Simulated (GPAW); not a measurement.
Computed results, one entry a study.

**Work function of 1T-VSeTe monolayer at several levels**

The cell holds 3 atoms: 1 Te, 1 V and 1 Se. Its edges and angles: a = 3.489 Å, b = 3.489 Å, c = 21.293 Å, α = 90.0°, β = 90.0°, γ = 120.0°. Vacuum lies along c.

```
method                              : GPAW, PAW setups; slab in vacuum (and 2 further levels or steps)
program                             : GPAW 26.7.0
settings of one run                 : mode pw, cutoff 400 eV, PBE, k mesh (9, 9), fermi-dirac smearing, smearing width 0.05 eV, nbands 160, dipole on, probe 6.8 Å, vac 9 Å, collinear spin, starting moments 0 1 0 μB
cost                                : 9 runs, 24 min in all on 1 thread of Arm Neoverse V1, shared host (the runs of this entry)
notes                               : The relaxation of atoms and cell ran in a fully periodic cell without the dipole layer, so the atoms of this polar layer felt a small spurious field. One magnetic start was tried; another order may lie lower. The layer’s cell and atoms come from the relaxation; spin-orbit coupling and temperature are left out.
work function, upper and lower face : 5.029 and 4.499 eV
dipole along the normal             : -0.0310 e Å
```

With plane waves and PBE the work function is 5.03 eV on the upper face and 4.50 eV on the lower. The two faces differ by 0.53 eV, the step that the slab's dipole makes (e p/(ε0 A) gives 0.53 eV), so the dipole layer is needed.

[Logs are printed without paths, hosts, clocks, repeated set-up lines and the standing remarks that a program may print on its own settings, such as how far it seeks lower states.]

[Hosts, paths, dates, database ids (printed as entryN), source tags and the programs' standing remarks are cut or masked in the printed files.]
